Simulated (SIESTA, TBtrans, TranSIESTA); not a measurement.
# Green-function transport: 5 Os atoms in a W chain, part 4 of 6

Wanted: T(E) and the current-voltage curve of 5 Os atoms in a W chain. The current runs along the third cell vector; the first and last atoms are layers of the leads.

SIESTA 5.4.2, TranSIESTA 5.4.2 and TBtrans 5.4.2; PBEsol, numerical atomic orbitals (DZP), PseudoDojo norm-conserving files converted to PSML; Green functions with half-infinite leads (the session's first sound run).

So far, transmission at the Fermi level: step 4 (transmission at zero bias) 5.37. Also open channels of the lead: step 4 6.00.

## Step 5: The open system under bias

This step: PBEsol, numerical atomic orbitals (DZP), PseudoDojo norm-conserving files converted to PSML; open system by non-equilibrium Green functions (TranSIESTA 5.4.2).

The lower lead's level is set to -0.15 eV and the upper one's to +0.15 eV. The run starts from the density of the voltage before, since a large jump in bias often fails to converge.

DEV.fdf reads:

```
SystemLabel DEV
NumberOfAtoms 17
NumberOfSpecies 2
%block ChemicalSpeciesLabel
  1 74 W
  2 76 Os
%endblock ChemicalSpeciesLabel
LatticeConstant 1.0 Ang
%block LatticeVectors
  9.000000 0.000000 0.000000
  0.000000 9.000000 0.000000
  0.000000 0.000000 38.371200
%endblock LatticeVectors
AtomicCoordinatesFormat Ang
%block AtomicCoordinatesAndAtomicSpecies
  4.500000 4.500000 1.125000 1
  4.500000 4.500000 3.375000 1
  4.500000 4.500000 5.625000 1
  4.500000 4.500000 7.875000 1
  4.500000 4.500000 10.125000 1
  4.500000 4.500000 12.375000 1
  4.500000 4.500000 14.625600 2
  4.500000 4.500000 16.905600 2
  4.500000 4.500000 19.185600 2
  4.500000 4.500000 21.465600 2
  4.500000 4.500000 23.745600 2
  4.500000 4.500000 25.996200 1
  4.500000 4.500000 28.246200 1
  4.500000 4.500000 30.496200 1
  4.500000 4.500000 32.746200 1
  4.500000 4.500000 34.996200 1
  4.500000 4.500000 37.246200 1
%endblock AtomicCoordinatesAndAtomicSpecies
XC.Functional GGA
XC.Authors PBEsol
PAO.BasisSize DZP
PAO.EnergyShift 0.01 Ry
PAO.SplitNorm 0.15
Mesh.Cutoff 300 Ry
ElectronicTemperature 300 K
Spin non-polarized
MaxSCFIterations 120
SCF.MustConverge true
SCF.DM.Tolerance 0.002
SCF.H.Tolerance 0.03 eV
TS.SCF.DM.Tolerance 0.0001
TS.SCF.H.Tolerance 3.675e-04 Ry
SCF.Mixer.Method Pulay
SCF.Mixer.Weight 0.1
SCF.Mixer.History 4
WriteMullikenPop 1
%block kgrid.MonkhorstPack
  1 0 0 0.0
  0 1 0 0.0
  0 0 4 0.0
%endblock kgrid.MonkhorstPack
%block TS.Elecs
  Left
  Right
%endblock TS.Elecs
%block TS.Elec.Left
  HS ELEC.TSHS
  DM-init bulk
  chemical-potential Left
  semi-inf-direction -A3
  electrode-position 1
  bulk true
  Eta 0.0001 eV
  Out-of-core true
  tbt.Out-of-core false
%endblock TS.Elec.Left
%block TS.Elec.Right
  HS ELEC.TSHS
  DM-init bulk
  chemical-potential Right
  semi-inf-direction +A3
  electrode-position end -1
  bulk true
  Eta 0.0001 eV
  Out-of-core true
  tbt.Out-of-core false
%endblock TS.Elec.Right
%block TS.ChemPots
  Left
  Right
%endblock TS.ChemPots
%block TS.ChemPot.Left
  mu V/2
  contour.eq
    begin
      C-Left
      T-Left
    end
%endblock TS.ChemPot.Left
%block TS.Contour.C-Left
  part circle
  from -110.0 eV + V/2 to -10 kT + V/2
  points 40
  method g-legendre
%endblock TS.Contour.C-Left
%block TS.Contour.T-Left
  part tail
  from prev to inf
  points 10
  method g-fermi
%endblock TS.Contour.T-Left
%block TS.ChemPot.Right
  mu -V/2
  contour.eq
    begin
      C-Right
      T-Right
    end
%endblock TS.ChemPot.Right
%block TS.Contour.C-Right
  part circle
  from -110.0 eV - V/2 to -10 kT - V/2
  points 40
  method g-legendre
%endblock TS.Contour.C-Right
%block TS.Contour.T-Right
  part tail
  from prev to inf
  points 10
  method g-fermi
%endblock TS.Contour.T-Right
TS.Elecs.Neglect.Principal true
TS.Contours.Eq.Pole 2.5 eV
%block TS.Contours.nEq
  neq
%endblock TS.Contours.nEq
%block TS.Contour.nEq.neq
  part line
  from -|V|/2 - 5 kT to |V|/2 + 5 kT
  delta 0.02 eV
  method mid-rule
%endblock TS.Contour.nEq.neq
SaveElectrostaticPotential true
DM.UseSaveDM true
SolutionMethod transiesta
TS.Voltage -0.3 eV
TS.SCF.dQ.Converge false
TS.Contours.nEq.Eta 0.005 eV
```

On the command line:

```console
$ OMP_NUM_THREADS=1 mpirun -n 4 siesta DEV.fdf > main.scf-0.3.out
```

What it wrote:

```text
[set-up: chosen lines alone; mixer, timer, moment and ruler lines and repeats of a warning are left out throughout]
                           *  WELCOME TO SIESTA  *
reinit: Reading from file DEV.fdf
reinit: System Label: DEV
Semicore shell(s) with  8 electrons included in the valence for W
Semicore shell(s) with  8 electrons included in the valence for Os
# WARNING: This information might be incomplete!
siesta: System type = chain
initatomlists: Number of atoms, orbitals, and projectors:     17   323   544
redata: Spin configuration                          = none
redata: Mesh Cutoff                                 =   300.0000 Ry
redata: Max. number of SCF Iter                     =      120
Total number of electrons:   248.000000
siesta: k-grid: Number of k-points = 3
ts: Voltage                                         =   -0.3000 Volts
ts: Electronic temperature                          =  300.000000 K
ts: Solution method                                 =    BTD
ts:           >> Electrodes <<
ts: >> Left
ts:   Semi-infinite direction for electrode         = negative wrt. E3
ts:   Chemical shift                                =   -0.150000 eV
ts:   Electronic temperature                        =  300.000000 K
ts:   Bulk H, S in electrode region                 =    T
ts: >> Right
ts:   Semi-infinite direction for electrode         = positive wrt. E3
ts:   Chemical shift                                =    0.150000 eV
ts:   Electronic temperature                        =  300.000000 K
ts:   Bulk H, S in electrode region                 =    T
ts:            >> Residual contour <<
ts:    Number of poles                              =   16
ts:    Number of poles                              =   16
ts:          >> Equilibrium contour <<
ts:         >> non-Equilibrium contour <<
 Left principal cell is perfect!
 Right principal cell is perfect!
Attempting to read DM, EDM from TSDE file... Succeeded...
                     *  WELCOME TO TRANSIESTA  *
InitMesh: MESH = 96 x 96 x 400 = 3686400
InitMesh: Mesh cutoff (required, used) =   300.000   300.339 Ry
[...]
transiesta: Charge distribution, target =    248.00000
Total charge                  [Q]  :    248.02415
Device                        [D]  :    134.59353
Left                          [E1] :    54.55417
Left                 / device [C1] :     1.43821
Right                         [E2] :    54.55417
Right                / device [C2] :     1.43824
Other                         [O]  :      1.44583
Excess charge                [dQ]  :  2.41467E-02
ts-q:         D        E1        C1        E2        C2         dQ
ts-q:   134.724    54.554     1.403    54.554     1.444  0.126E+00
[...]
iscf     Eharris(eV)        E_KS(eV)     FreeEng(eV)     dDmax    Ef(eV) dHmax(eV)
ts-scf:    1   -45610.203794   -45612.028108   -45612.028108  0.105072 -3.742714  4.497781
ts-q:   132.758    54.554     1.317    54.554     1.456 -0.192E+01
ts-scf:    2   -45478.089374   -45571.319129   -45571.319129  0.490507 -3.742714 31.805638
ts-q:   135.007    54.554     1.473    54.554     1.430  0.465E+00
ts-scf:    3   -45631.728532   -45614.314947   -45614.314947  0.324132 -3.742714  5.999416
ts-q:   134.302    54.554     1.459    54.554     1.416 -0.269E+00
ts-scf:    4   -45606.217236   -45611.523760   -45611.523760  0.105147 -3.742714  3.949951
ts-q:   134.610    54.554     1.439    54.554     1.426  0.294E-01
ts-scf:    5   -45613.618138   -45612.871966   -45612.871966  0.061940 -3.742714  0.791876
ts-q:   134.565    54.554     1.442    54.554     1.429 -0.916E-02
ts-scf:    6   -45612.834796   -45612.983790   -45612.983790  0.063268 -3.742714  2.497031
ts-q:   134.666    54.554     1.448    54.554     1.423  0.909E-01
ts-scf:    7   -45613.414769   -45613.273722   -45613.273722  0.043205 -3.742714  0.865416
ts-q:   134.589    54.554     1.440    54.554     1.425  0.848E-02
ts-scf:    8   -45612.269640   -45612.807608   -45612.807608  0.013000 -3.742714  0.620409
ts-q:   134.562    54.554     1.441    54.554     1.422 -0.209E-01
ts-scf:    9   -45612.262900   -45612.543757   -45612.543757  0.011054 -3.742714  0.293557
ts-q:   134.669    54.554     1.441    54.554     1.425  0.897E-01
ts-scf:   10   -45613.649541   -45613.133927   -45613.133927  0.018234 -3.742714  1.017348
ts-q:   134.589    54.554     1.444    54.554     1.423  0.105E-01
ts-scf:   11   -45612.553018   -45612.859187   -45612.859187  0.016049
[... cut ...]
[...]
ts-q:   134.594    54.554     1.443    54.554     1.423  0.141E-01
[... further lines left out ...]
ts-q:   134.602    54.554     1.444    54.554     1.423  0.233E-01
ts-scf:   48   -45612.886165   -45612.855954   -45612.855954  0.001258 -3.742714  0.050452
ts-q:   134.602    54.554     1.443    54.554     1.423  0.224E-01
ts-scf:   49   -45612.810156   -45612.833186   -45612.833186  0.000732 -3.742714  0.007411
ts-q:   134.605    54.554     1.444    54.554     1.423  0.254E-01
ts-scf:   50   -45612.874076   -45612.853774   -45612.853774  0.000613 -3.742714  0.030691
ts-q:   134.603    54.554     1.444    54.554     1.423  0.239E-01
ts-scf:   51   -45612.833921   -45612.843803   -45612.843803  0.000651 -3.742714  0.004901
ts-q:   134.604    54.554     1.444    54.554     1.423  0.242E-01
ts-scf:   52   -45612.838789   -45612.841270   -45612.841270  0.000341 -3.742714  0.014685
ts-q:   134.602    54.554     1.444    54.554     1.423  0.229E-01
ts-scf:   53   -45612.837072   -45612.839170   -45612.839170  0.000266 -3.742714  0.010394
ts-q:   134.602    54.554     1.443    54.554     1.423  0.229E-01
ts-scf:   54   -45612.828287   -45612.833769   -45612.833769  0.000216 -3.742714  0.009585
ts-q:   134.603    54.554     1.444    54.554     1.423  0.234E-01
ts-scf:   55   -45612.847392   -45612.840579   -45612.840579  0.000165 -3.742714  0.002801
ts-q:   134.603    54.554     1.443    54.554     1.423  0.234E-01
ts-scf:   56   -45612.838201   -45612.839377   -45612.839377  0.000118 -3.742714  0.004723
ts-q:   134.603    54.554     1.444    54.554     1.423  0.237E-01
ts-scf:   57   -45612.842592   -45612.840997   -45612.840997  0.000218 -3.742714  0.006191
ts-q:   134.603    54.554     1.444    54.554     1.423  0.231E-01
ts-scf:   58   -45612.835829   -45612.838404   -45612.838404  0.000114 -3.742714  0.002711
ts-q:   134.603    54.554     1.444    54.554     1.423  0.234E-01
ts-scf:   59   -45612.842304   -45612.840361   -45612.840361  0.000027 -3.742714  0.002215
SCF Convergence by DM+H criterion
max |DM_out - DM_in|         :     0.0000266277
max |H_out - H_in|      (eV) :     0.0022148833
     Q(TS) - Q(dev)          :     0.0233661827
SCF cycle converged after 59 iterations
[...]
siesta: E_KS(eV) =           -38394.8258
[...]
Max    1.330657    constrained
[...]
Max    1.330657    constrained
[...]
transiesta: Charge distribution, target =    248.00000
Total charge                  [Q]  :    248.02337
Device                        [D]  :    134.60279
Left                          [E1] :    54.55417
Left                 / device [C1] :     1.44352
Right                         [E2] :    54.55417
Right                / device [C2] :     1.42288
Other                         [O]  :      1.44583
Excess charge                [dQ]  :  2.33662E-02
[...]
siesta: Final energy (eV):
siesta:  Band Struct. =   -7861.082835
siesta:       Kinetic =   10574.427247
siesta:       Hartree =   27674.029313
siesta:         Edftu =       0.000000
siesta:       Eso     =       0.000000
siesta:    Ext. field =       0.000000
siesta:         Exch. =   -7562.163793
siesta:         Corr. =    -560.409895
siesta:     Bulk bias =       0.000000
siesta:   Exch.-corr. =   -8122.573689
siesta:  Ion-electron =  -68192.402941
siesta:       Ion-ion =    -328.305719
siesta:       Ekinion =       0.000000
siesta: D3 dispersion =       0.000000
siesta:         Total =  -38394.825789
ts:         E-dN  =       0.072553
ts:     Band Stru =   -4370.815125
ts:       Kinetic =    6096.422533
ts:      Ion-elec =  -70932.412799
ts:         Total =  -45612.840361
siesta:         Fermi =      -3.742714
siesta: Atomic forces (eV/Ang):
siesta:      1    0.000000    0.000000    0.211683
siesta:      2   -0.000000    0.000000   -0.035074
siesta:      3   -0.000000   -0.000000   -0.006963
siesta:      4   -0.000000   -0.000000   -1.128933
siesta:      5    0.000000    0.000000    0.851338
siesta:      6    0.000000   -0.000000    1.209172
siesta:      7    0.000000   -0.000000   -0.617817
siesta:      8    0.000000    0.000000    1.186230
siesta:      9    0.000000    0.000000    0.221580
siesta:     10   -0.000000    0.000000   -1.330657
siesta:     11   -0.000000    0.000000    0.269941
siesta:     12   -0.000000    0.000000   -0.585052
siesta:     13    0.000000    0.000000    0.276139
siesta:     14    0.000000    0.000000   -0.499817
siesta:     15   -0.000000    0.000000   -0.104831
siesta:     16   -0.000000   -0.000000    0.020771
siesta:     17   -0.000000   -0.000000    0.190479
siesta: ----------------------------------------
siesta:    Tot   -0.000000    0.000000    0.128190
[...]
WARNING: BASIS_ENTHALPY and BASIS_HARRIS_ENTHALPY files are deprecated. They will be removed in future releases.
[...]
Mulliken Atomic Populations:
Atom #   charge [q] valence [e]  Species
     1    -0.000000   14.000000  W
     2    -0.000000   14.000000  W
     3     0.000614   13.999386  W
     4     0.000540   13.999460  W
     5    -0.027110   14.027110  W
     6     0.065858   13.934142  W
     7    -0.048264   16.048264  Os
     8    -0.006713   16.006713  Os
     9     0.002598   15.997402  Os
    10     0.001230   15.998770  Os
    11    -0.053310   16.053310  Os
    12     0.067048   13.932952  W
    13    -0.037331   14.037331  W
    14     0.012998   13.987002  W
    15    -0.001524   14.001524  W
    16     0.000000   14.000000  W
    17     0.000000   14.000000  W
--------------------
 Total    -0.023366
[...]
dhscf: Vacuum level (max, mean) =    0.577848    0.169678 eV
[...]
Job completed
Job completed
```

Wall time 72 s (4 MPI ranks of Arm Neoverse V1, shared host); peak memory 1.2 GiB.

Numbers from this step:

| Property | Result |
| --- | --- |
| excess charge of the open region | 0.0234 e |

Electrostatic, mean over the points within 1.5 Å of the atoms' projections. Potential energy less that at 0 V, bias -0.3 V against z:

z (Å), potential energy less that at 0 V, bias -0.3 V (eV) and a bar from the least value:
```
        0     -0.150 
        1     -0.145 
        2     -0.141 #
        3     -0.137 #
        4     -0.134 ##
        5     -0.132 ##
        6     -0.133 ##
        7     -0.143 #
        8     -0.150 
        9     -0.119 ###
       10     -0.074 ########
       11     -0.036 ###########
       12     -0.027 ############
       13     -0.002 ###############
       14     -0.009 ##############
       15     -0.032 ############
       16     -0.002 ###############
       17      0.035 ###################
       18     -0.011 ##############
       19      0.018 #################
       20      0.008 ################
       21     -0.017 #############
       22     -0.017 #############
       23      0.020 #################
       24      0.027 ##################
       25     -0.012 ##############
       26      0.026 ##################
       27      0.038 ###################
       28      0.049 ####################
       29      0.076 #######################
       30      0.140 #############################
       31      0.144 #############################
       32      0.133 ############################
       33      0.130 ############################
       34      0.132 ############################
       35      0.136 #############################
       36      0.140 #############################
       37      0.144 ##############################
       38      0.149 ##############################
```

The open region is not held to a fixed charge; it ends 0.023 electron over neutrality, which is small. Over a third of the bias falls in the electrode layers or within 2 Å of them; a longer scattering region was not tried.

## Step 6: Transmission and current under bias

This step: PBEsol, numerical atomic orbitals (DZP), PseudoDojo norm-conserving files converted to PSML; open system by non-equilibrium Green functions (TBtrans 5.4.2).

The transmission is formed anew from the Hamiltonian under bias, and the current is its integral weighted by the difference of the leads' Fermi functions.

TBT.fdf reads:

```
TS.Voltage -0.3 eV
%block TBT.k
  1 0 0 0.0
  0 1 0 0.0
  0 0 1 0.0
%endblock TBT.k
%block TBT.Contour.line
  from -2.0125 eV to 2.0125 eV
  delta 0.025 eV
  method mid-rule
%endblock TBT.Contour.line
TBT.T.Bulk true
TBT.DOS.Gf true
TBT.T.Eig 3
TBT.Elecs.Eta 0.0001 eV
TBT.DOS.A true
TBT.Current.Orb true
%include DEV.fdf
```

On the command line:

```console
$ OMP_NUM_THREADS=1 mpirun -n 4 tbtrans TBT.fdf > main.tbt-0.3.out
```

What it wrote:

```text
[set-up: chosen lines alone; mixer, timer, moment and ruler lines and repeats of a warning are left out throughout]
                           *  WELCOME TO TBtrans  *
reinit: Reading from file TBT.fdf
reinit: System Label: DEV
tbt: Number of transport k-points = 1
tbt: Electronic temperature (reference)             =  300.0000 K
tbt: Voltage                                        =   -0.3000 Volts
tbt:           >> Electrodes <<
tbt: >> Left
tbt:   Chemical shift                               =   -0.150000 eV
tbt:   Electronic temperature                       =  300.000000 K
tbt:   Electrode self-energy imaginary Eta          =  0.1000E-03 eV
tbt: >> Right
tbt:   Chemical shift                               =    0.150000 eV
tbt:   Electronic temperature                       =  300.000000 K
tbt:   Electrode self-energy imaginary Eta          =  0.1000E-03 eV
ts:              >> TBtrans contour <<
 Left principal cell is perfect!
 Right principal cell is perfect!
Region (9): [A]-device
  [ 5 -- 13 ]
  [ 1 -- 4 ]
  [ 5 -- 7 ]
  [ 14 -- 17 ]
  [ 11 -- 13 ]
Region (3): [TRI] device region
tbt: [memory] sum of electrode and sparse: 1.640 MB
tbt: Estimated file size of DEV.TBT.nc: 9.972 MB
[...]
Currents (ensure entire Fermi function window):
Left -> Right, V [V] / I [A]: -.300000     V / -.632326E-04 A
Left -> Right, V [V] / P [W]: -.300000     V / -.938534E-05 W
```

The job ended after 3.3 s (4 MPI ranks; peak memory 0.2 GiB).

This step gave:

| Item | Value |
| --- | --- |
| transmission at the Fermi level | 5.344 |
| current | -1.26e-4 A, both spins |

One spin; bias -0.3 V. The transmission by energy, zero at the mean Fermi level:

energy (eV), transmission and a bar from the least value:
```
   -2.000       3.75 ###############
   -1.900       3.78 ###############
   -1.800       3.79 ###############
   -1.700       3.81 ################
   -1.600       3.82 ################
   -1.500       3.84 ################
   -1.400       3.86 ################
   -1.300       3.88 ################
   -1.200       3.90 ################
   -1.100       3.92 ################
   -1.000       3.94 ################
   -0.900       3.95 #################
   -0.800       3.96 #################
   -0.700       3.96 #################
   -0.600       3.95 #################
   -0.500       4.89 #######################
   -0.400       5.42 ###########################
   -0.300       5.75 ##############################
   -0.250       5.81 ##############################
   -0.200       5.78 ##############################
   -0.100       5.57 ############################
    0.000       5.34 ###########################
    0.100       5.33 ###########################
    0.200       5.64 #############################
    0.225       5.67 #############################
    0.300       4.92 ########################
    0.400       3.95 #################
    0.500       3.79 ###############
    0.600       3.82 ################
    0.700       3.85 ################
    0.800       3.82 ################
    0.900       3.69 ###############
    1.000       3.50 #############
    1.100       3.33 ############
    1.200       3.20 ###########
    1.300       3.09 ##########
    1.400       2.96 #########
    1.500       2.81 ########
    1.600       2.63 #######
    1.700       2.43 ######
    1.800       2.21 ####
    1.900       1.97 ##
    2.000       1.66
```

The current is -126 μA for both spins, so I/V is 5.44 G0. TBtrans prints one spin, half of that. By hand: Landauer's sum over the window from -0.15 to 0.15 eV: T at five even points is 5.70, 5.50, 5.34, 5.31, 5.46, Simpson's rule gives a mean of 5.42, and I ≈ 77.48 µS × 5.42 × -0.3 V = -126 μA, with sharp Fermi edges.

(Part 4 of 6 ends here.)

[Logs are printed without paths, hosts, clocks, repeated set-up lines and the standing remarks that a program may print on its own settings, such as how far it seeks lower states.]

[Hosts, paths, dates, database ids (printed as entryN), source tags and the programs' standing remarks are cut or masked in the printed files.]

[The hand estimate by Mott's formula is printed only where it lies within 25 % of the full integral.]
